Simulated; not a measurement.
# GeSe2 monolayer (2H): modes against uniaxial strain along a, the zigzag direction, with the width clamped, part 2 of 3

Wanted: the shifts of the zone-centre modes of GeSe2 monolayer (2H) with strain.

DFT PBE, scalar-relativistic, plane waves, PAW; PAW set soft_1.

So far: The structure; Relaxation.

## (3) Tight relaxation

Phonons need small forces and stress, so the relaxation is finished with tight tolerances on 15×15×1 k points.

input.yaml

```yaml
crystal:
  lattice:
    - [3.5329731923, 0.0, 0.0]
    - [-1.7664865961, 3.0596445354, 0.0]
    - [0.0, 0.0, 30.46]
  atoms:
    - { symbol: Ge, position: [0.3333333333, 0.6666666667, 0.3282994091] }
    - { symbol: Se, position: [0.6666666667, 0.3333333333, 0.3836711088] }
    - { symbol: Se, position: [0.6666666667, 0.3333333333, 0.2729277093] }
  periodic: [true, true, false]
kpoints:
  mp_grid: { grid: [15, 15, 1] }
hamiltonian:
  xc: pbe
  pseudopotentials: { kind: paw, paw: { folder: soft_1 } }
scf:
  occupations: { method: methfessel_paxton, width: 0.2 }
output:
  forces: true
  stress: true
  eigenvalues: true
relax:
  adjacent_minimum: "off"
  f_tol: 0.001
  max_steps: 60
  cell: { stress_2d_tol: 0.002 }
```

Run with:

```
$ dft run input.yaml --threads 4 --pin off --max-ram 16384MiB --backend cpu --events-out ev --progress --plain --runs-dir out
```

Numbers of over 12 decimals in the logs are rounded to 6 here.

What it wrote:

```text
[...]
Crystal: 3 atoms, lattice volume = 329.262 Å³
Basis set: ecut = 420 eV, 6371 PW (Γ), exchange–correlation on 48×48×432 points (8 copies of the dense FFT grid, shifted against one another)
Bands: 28, of which v1, the nominal top of the filled ones, is band 23 counted from 1 (22 counted from 0)
Symmetry: 12 space group operations
[...]
° read free of the cell's end (the report's vacuum.weakly_bound_levels)
--- Relaxed structure (5 steps of the walk, 4 accepted, 1 SCFs on fresh bases) ---
[...]
cell:  # Å, volume = 329.4779 Å³
    - [3.534133, -2.8877031625132568e-11, 0]
    - [-1.767066, 3.060649, 0]
    - [0, 0, 30.46]
  atoms:
    - { symbol: Ge, position: [0.333333, 0.666667, 0.328299] }
    - { symbol: Se, position: [0.666667, 0.333333, 0.383638] }
    - { symbol: Se, position: [0.666667, 0.333333, 0.272961] }
[key lines of the parts left out:]
SCF converged after 8 iterations
Free energy (F): -15232.675111 eV
Fermi energy:    -5.567642 eV
P = ½ c Tr σ = 0.0003 N/m
```

Elapsed: 42 s, on 4 threads of Arm Neoverse V1, shared host; peak memory 0.72 GiB; 2.7 min of CPU time.

Little changed from the start: no atom moved by 0.005 Å and no cell edge by 0.1 %.

Numbers from this step:

- area per atom: 3.606 Å²

The largest force component left is 0.0022 meV/Å, within the tolerances set.

## (4) Modes at rest

The force constants come from the linear response of the density to a displacement.

The modes at rest are the reference of the series.

input.yaml, the sections that differ from step 3:

```yaml
crystal:
  lattice:
    - [3.5341328992, 0.0, 0.0]
    - [-1.7670664496, 3.0606488711, 0.0]
    - [0.0, 0.0, 30.46]
  atoms:
    - { symbol: Ge, position: [0.3333333333, 0.6666666667, 0.3282994091] }
    - { symbol: Se, position: [0.6666666667, 0.3333333333, 0.3836375169] }
    - { symbol: Se, position: [0.6666666667, 0.3333333333, 0.2729613012] }
  periodic: [true, true, false]
output:
  eigenvalues: true
phonons:
  method: dfpt
# kpoints, hamiltonian, scf: as in step 3
# relax: removed
```

What it wrote:

```text
Warning: crystal.symmetry: narrowed to the stabiliser of the run's FFT grids — unitary ops 12 → 6. A phonons.method: dfpt run fills in the rows of the dynamical matrix that it does not solve by its symmetry operations, which is exact only for operations that map its FFT grids onto themselves: filled in by any other, the frequencies could depend on the order in which like atoms are typed, or, by more than the grids' own error, on where the crystal sits among the grids' points. Excluded: 6 operations. The run can therefore solve more perturbations, solve them on more k-points, or both, and cost more. [rest of the remark cut]
[...]
Crystal: 3 atoms, lattice volume = 329.478 Å³
Basis set: ecut = 420 eV, 6371 PW (Γ), exchange–correlation on 48×48×432 points (8 copies of the dense FFT grid, shifted against one another)
Bands: 28, of which v1, the nominal top of the filled ones, is band 23 counted from 1 (22 counted from 0)
Symmetry: 12 space group operations
k-points: 64 of 225 (irreducible under 2 space group operations, time reversal used)
[...]
SCF iter  11: F=-15232.675111 eV  HF=-15232.675111 eV  |F-HF|=4.18e-11  |Δ(HF+E_count)|=   1.01e-9  S|Δr|=    0.00e0  Δρ=1.07e-8  dr2=4.74e-13  ethr=1.00e-12  ⟨swp⟩=14.1  Hψ=11927  notcnv=0
SCF 1 converged in 11 iterations: F = -15232.675111 eV  dr2 = 4.74e-13
[...]
DFPT response loops at Γ: preconditioner auto → none (partly filled bands, converged f_vac=0.765); β = 0.50; Broyden in place of MSR1
SCF converged after 11 iterations
[...]
Free energy (F): -15232.675111 eV
[...]
Internal energy: -15232.681333 eV  (E = F + TS)
E sigma→0 (E₀):  -15232.676666 eV
Entropy (-TS):   0.006223 eV (2.074 meV/atom)
Fermi energy:    -5.567642 eV
Step filling:    the computed levels leave a gap of 0.0000 eV = 0.0 smearing widths at the electron count; against every level under it full and every level over it empty, smearing changes F+E_penalty+E_count by +4.277 meV and its σ→0 estimate by +2.722 meV
[...]
--- Band table (eV; the first three rows and the last of 64) ---
  k-point 0: bands = [... 19 lower, -6.0198, -6.0198, -5.0134, -5.0134, -4.9267, -1.6087 (-1.6087°), -1.6087 (-1.6087°), -1.4737, ... 1 higher]
  k-point 1: bands = [... 19 lower, -6.6623, -6.1364, -5.3908, -5.0722, -4.5005, -1.7981 (-1.7981°), -1.4914 (-1.4914°), -1.1929, ... 1 higher]
  k-point 2: bands = [... 19 lower, -7.6868, -6.4304, -6.1903, -5.2308, -4.1774, -2.1051, -1.2215 (-1.2215°), -0.7048, ... 1 higher]
  k-point 63: bands = [... 19 lower, -9.5685, -9.2153, -7.2638, -6.2319, -5.0386, -2.5965, -0.7712, -0.3601, ... 1 higher]
  ° read free of the cell's end (the report's vacuum.weakly_bound_levels)
--- Phonons (Γ-DFPT): 6 representative perturbations + reference, on 64 of 225 k-points (Σ response iterations 22) ---
  ASR residual: 5.939e-5 → 0.000e0 eV/Å²; symmetrization residual: 2.813e-5 eV/Å²
  The last average, over the group as it would stand without the narrowing to the FFT grids, took up to 4.019e-5 eV/Å² of the zone centre's force constants
  ASR residual per site (eV/Å²): 2.63e-5 5.94e-5 4.98e-5
  Γ frequencies (cm⁻¹): -87.90 -87.90 0.00 0.00 0.00 132.05 132.05 172.12 181.13
  non-analytic LO–TO correction: not included (Born effective charges unavailable; polar crystals: no LO–TO splitting at Γ)
```

Elapsed: 1.8 min, on 4 threads; peak memory 2.1 GiB.

Numbers from this step:

```
sum-rule residual before enforcement                    : 5.94e-5 eV/Å²
point group                                             : -6m2
highest optical mode at the zone centre (no LO-TO term) : 181.1 cm⁻¹
lowest optical zone-centre mode                         : -87.9 cm⁻¹
```

Patterns of degenerate modes are one choice out of their space. The modes at Γ (shares of kinetic energy by element, %) (negative means imaginary):

| mode | frequency (cm⁻¹) | symmetry | Ge % | Se % |
| --- | --- | --- | --- | --- |
| 1 | -87.9 | E'' | 0 | 100 |
| 2 | -87.9 | E'' | 0 | 100 |
| 3 | 0.0 | acoustic | 31 | 69 |
| 4 | 0.0 | acoustic | 32 | 68 |
| 5 | 0.0 | acoustic | 32 | 68 |
| 6 | 132.1 | E' | 68 | 32 |
| 7 | 132.1 | E' | 68 | 32 |
| 8 | 172.1 | A2'' | 68 | 32 |
| 9 | 181.1 | A1' | 0 | 100 |

Displacements in mode 2 (-87.9 cm⁻¹), the largest set to 1:
```
Ge1  0.00  0.00  0.00
Se2  0.60  1.00  0.00
Se3 -0.60 -1.00  0.00
```

Displacements in mode 6 (132.1 cm⁻¹), the largest set to 1:
```
Ge1  0.00  1.00  0.00
Se2  0.00 -0.46  0.00
Se3  0.00 -0.46  0.00
```

Before it was imposed, the acoustic sum rule was missed by 5.9e-5 eV/Å². Small misses are needed for a sound result but don't prove that mesh and cutoff are converged. The lowest optical mode is imaginary, 87.9i cm⁻¹, so the energy falls along it.

## (5) Relaxation of a member: uniaxial strain of +5 % along a, the zigzag direction, with the width clamped

The cell takes a uniaxial strain of +5 % along a, the zigzag direction, with the width clamped. The cell is held, and the atoms relax in it.

input.yaml, the sections that differ from step 4:

```yaml
crystal:
  lattice:
    - [3.7108395442, 0.0, 0.0]
    - [-1.8554197721, 3.0606488711, 0.0]
    - [0.0, 0.0, 30.46]
  atoms:
    - { symbol: Ge, position: [0.3330889284, 0.6661778569, 0.3282994091] }
    - { symbol: Se, position: [0.6667888692, 0.3335777383, 0.383295919] }
    - { symbol: Se, position: [0.6667888692, 0.3335777383, 0.2733028991] }
  periodic: [true, true, false]
output:
  forces: true
  stress: true
  eigenvalues: true
relax:
  adjacent_minimum: "off"
  f_tol: 0.001
  max_steps: 60
# kpoints, hamiltonian, scf: as in step 4
# phonons: removed
```

What it wrote:

```text
[...]
--- Relaxed structure (4 steps of the walk, 3 accepted, 0 SCFs on fresh bases) ---
  F+E_penalty+E_count = -15232.62579952 eV   max|allowed force component| = 9.418e-5 eV/Å
  cell:  # Å, volume = 345.9518 Å³
    - [3.7108395442, 0.0, 0.0]
    - [-1.8554197721, 3.0606488711, 0.0]
    - [0.0, 0.0, 30.46]
  atoms:
    - { symbol: Ge, position: [0.333233, 0.666467, 0.328299] }
    - { symbol: Se, position: [0.666717, 0.333433, 0.383236] }
    - { symbol: Se, position: [0.666717, 0.333433, 0.273363] }
[key lines of the parts left out:]
SCF converged after 4 iterations
Free energy (F): -15232.625800 eV
Fermi energy:    -5.734498 eV
P = ½ c Tr σ = -1.9062 N/m
```

It took 86 s on 4 threads; peak memory 0.96 GiB.

No atom moved by 0.005 Å in the relaxation.

Numbers from this step:

| Quantity | Value |
| --- | --- |
| area per atom | 3.786 Å² |

The largest force component left is 0.092 meV/Å.

## (6) Zone-centre modes of the member: uniaxial strain of +5 % along a, the zigzag direction, with the width clamped

The zone-centre modes follow for uniaxial strain of +5 % along a, the zigzag direction, with the width clamped.

input.yaml, the sections that differ from step 5:

```yaml
crystal:
  lattice:
    - [3.7108395442, 0.0, 0.0]
    - [-1.8554197721, 3.0606488711, 0.0]
    - [0.0, 0.0, 30.46]
  atoms:
    - { symbol: Ge, position: [0.3332332865, 0.6664665731, 0.3282994091] }
    - { symbol: Se, position: [0.6667166901, 0.3334333802, 0.3832357434] }
    - { symbol: Se, position: [0.6667166901, 0.3334333802, 0.2733630747] }
  periodic: [true, true, false]
output:
  eigenvalues: true
phonons:
  method: dfpt
# kpoints, hamiltonian, scf: as in step 5
# relax: removed
```

What it wrote:

```text
[...]
Crystal: 3 atoms, lattice volume = 345.952 Å³
Basis set: ecut = 420 eV, 6673 PW (Γ), exchange–correlation on 60×60×432 points (8 copies of the dense FFT grid, shifted against one another)
Bands: 28, of which v1, the nominal top of the filled ones, is band 23 counted from 1 (22 counted from 0)
Symmetry: 4 space group operations
k-points: 64 of 225 (irreducible under 2 space group operations, time reversal used)
[...]
SCF iter  11: F=-15232.625800 eV  HF=-15232.625800 eV  |F-HF|=1.22e-10  |Δ(HF+E_count)|=  5.09e-10  S|Δr|=    0.00e0  Δρ=2.13e-8  dr2=1.54e-12  ethr=1.00e-12  ⟨swp⟩=12.6  Hψ=11238  notcnv=0
SCF 1 converged in 11 iterations: F = -15232.625800 eV  dr2 = 1.54e-12
[...]
SCF converged after 11 iterations
[...]
Free energy (F): -15232.625800 eV
[...]
Internal energy: -15232.634300 eV  (E = F + TS)
E sigma→0 (E₀):  -15232.627925 eV
Entropy (-TS):   0.008501 eV (2.834 meV/atom)
Fermi energy:    -5.734502 eV
[...]
--- Band table (eV; the first three rows and the last of 64) ---
  k-point 0: bands = [... 19 lower, -6.4448, -6.2142, -5.4001, -5.3469, -5.1838, -2.1997, -1.8930 (-1.8930°), -1.7171, ... 1 higher]
  k-point 1: bands = [... 19 lower, -6.8247, -6.5684, -5.5326, -5.4615, -4.9204, -2.0713, -1.9233 (-1.9233°), -1.6084, ... 1 higher]
  k-point 2: bands = [... 19 lower, -7.5659, -6.8771, -6.2535, -5.6266, -4.6162, -2.2305, -1.7763, -1.1092, ... 1 higher]
  k-point 63: bands = [... 19 lower, -9.3841, -9.1852, -7.3231, -6.2136, -5.0646, -2.6222, -0.8200, -0.4096, ... 1 higher]
  ° read free of the cell's end (the report's vacuum.weakly_bound_levels)
[...]
ASR residual: 6.680e-5 → 0.000e0 eV/Å²; symmetrization residual: 8.291e-6 eV/Å²
[...]
ASR residual per site (eV/Å²): 5.74e-5 5.23e-5 6.68e-5
  Γ frequencies (cm⁻¹): -105.95 -102.41 0.00 0.00 0.00 108.94 126.18 169.60 185.33
[...]
```

The job ended after 3 min (4 threads; peak memory 2.3 GiB).

This step gave:

| Item | Value |
| --- | --- |
| sum-rule residual before enforcement | 6.68e-5 eV/Å² |
| point group | mm2 |
| highest optical mode at the zone centre (no LO-TO term) | 185.3 cm⁻¹ |
| lowest optical zone-centre mode | -106.0 cm⁻¹ |

Patterns of degenerate modes are one choice out of their space. The modes at Γ (shares of kinetic energy by element, %) (negative means imaginary):

| mode | frequency (cm⁻¹) | symmetry | Ge % | Se % |
| --- | --- | --- | --- | --- |
| 1 | -106.0 | A2 | 0 | 100 |
| 2 | -102.4 | B1 | 0 | 100 |
| 3 | 0.0 | acoustic | 31 | 69 |
| 4 | 0.0 | acoustic | 32 | 68 |
| 5 | 0.0 | acoustic | 32 | 68 |
| 6 | 108.9 | B2 | 68 | 32 |
| 7 | 126.2 | A1 | 68 | 32 |
| 8 | 169.6 | B1 | 68 | 32 |
| 9 | 185.3 | A1 | 1 | 99 |

Displacements in mode 1 (-106.0 cm⁻¹), the largest set to 1:
```
Ge1  0.00  0.00  0.00
Se2  1.00  0.00  0.00
Se3 -1.00  0.00  0.00
```

Displacements in mode 9 (185.3 cm⁻¹), the largest set to 1:
```
Ge1  0.00  0.14  0.00
Se2  0.00 -0.06 -1.00
Se3  0.00 -0.06  1.00
```

The lowest optical mode is imaginary, 106.0i cm⁻¹, so the energy falls along it, and the highest lies at 185.3 cm⁻¹.

For the highest optical mode at the zone centre (no LO-TO term), step 4 gave 181 cm⁻¹; this run, with strain 5 %, gives 185 cm⁻¹ (+2 %).

## (7) Relaxation of a member: uniaxial strain of -3 % along a, the zigzag direction, with the width clamped

The cell takes a uniaxial strain of -3 % along a, the zigzag direction, with the width clamped. The cell is held, and the atoms relax in it.

input.yaml, the sections that differ from step 6:

```yaml
crystal:
  lattice:
    - [3.4281089122, 0.0, 0.0]
    - [-1.7140544561, 3.0606488711, 0.0]
    - [0.0, 0.0, 30.46]
  atoms:
    - { symbol: Ge, position: [0.3338688581, 0.6677377163, 0.3282994091] }
    - { symbol: Se, position: [0.6663989043, 0.3327978085, 0.3839127565] }
    - { symbol: Se, position: [0.6663989043, 0.3327978085, 0.2726860616] }
  periodic: [true, true, false]
output:
  forces: true
  stress: true
  eigenvalues: true
relax:
  adjacent_minimum: "off"
  f_tol: 0.001
  max_steps: 60
# kpoints, hamiltonian, scf: as in step 6
# phonons: removed
```

What it wrote:

```text
[...]
Crystal: 3 atoms, lattice volume = 319.594 Å³
Basis set: ecut = 420 eV, 6187 PW (Γ), exchange–correlation on 48×48×432 points (8 copies of the dense FFT grid, shifted against one another)
Bands: 28, of which v1, the nominal top of the filled ones, is band 23 counted from 1 (22 counted from 0)
Symmetry: 4 space group operations
[...]
--- Relaxed structure (5 steps of the walk, 5 accepted, 0 SCFs on fresh bases) ---
  F+E_penalty+E_count = -15232.65475379 eV   max|allowed force component| = 1.889e-5 eV/Å
  cell:  # Å, volume = 319.5936 Å³
    - [3.4281089122, 0.0, 0.0]
    - [-1.7140544561, 3.0606488711, 0.0]
    - [0.0, 0.0, 30.46]
  atoms:
    - { symbol: Ge, position: [0.334311, 0.668622, 0.328299] }
    - { symbol: Se, position: [0.666178, 0.332356, 0.384095] }
    - { symbol: Se, position: [0.666178, 0.332356, 0.272504] }
[key lines of the parts left out:]
SCF converged after 4 iterations
Free energy (F): -15232.654754 eV
Fermi energy:    -5.499688 eV
P = ½ c Tr σ = 1.3111 N/m
```

The job ended after 62 s (4 threads; peak memory 0.91 GiB; 4.1 min of CPU time).

The steps of the relaxation:

| step | energy less that of the first step (eV) | largest force component (eV/Å) |
| --- | --- | --- |
| 1 | 0.0000 | 0.0492 |
| 2 | -0.0001 | 0.0418 |
| 3 | -0.0003 | 0.0078 |
| 4 | -0.0003 | 0.0044 |
| 5 | -0.0003 | 0.0000 |

Forces are held to the 4 operations that the run works with; a distortion that breaks them can't arise in this run.

The relaxed structure:

```xyz
3
Lattice="3.4281 0.0000 0.0000 -1.7141 3.0606 0.0000 0.0000 0.0000 30.4600" Properties=species:S:1:pos:R:3
Ge    0.0000    2.0464   10.0000
Se    1.7141    1.0172   11.6995
Se    1.7141    1.0172    8.3005
```

This step gave:

```yaml
area_per_atom: 3.497 Å²
```

The largest force component left is 0.019 meV/Å.

(Continued in part 3 of 3.)

[Logs are printed without paths, hosts, clocks, repeated set-up lines and the standing remarks that a program may print on its own settings, such as how far it seeks lower states.]

[Hosts, paths, dates, database ids (printed as entryN), source tags and the programs' standing remarks are cut or masked in the printed files.]
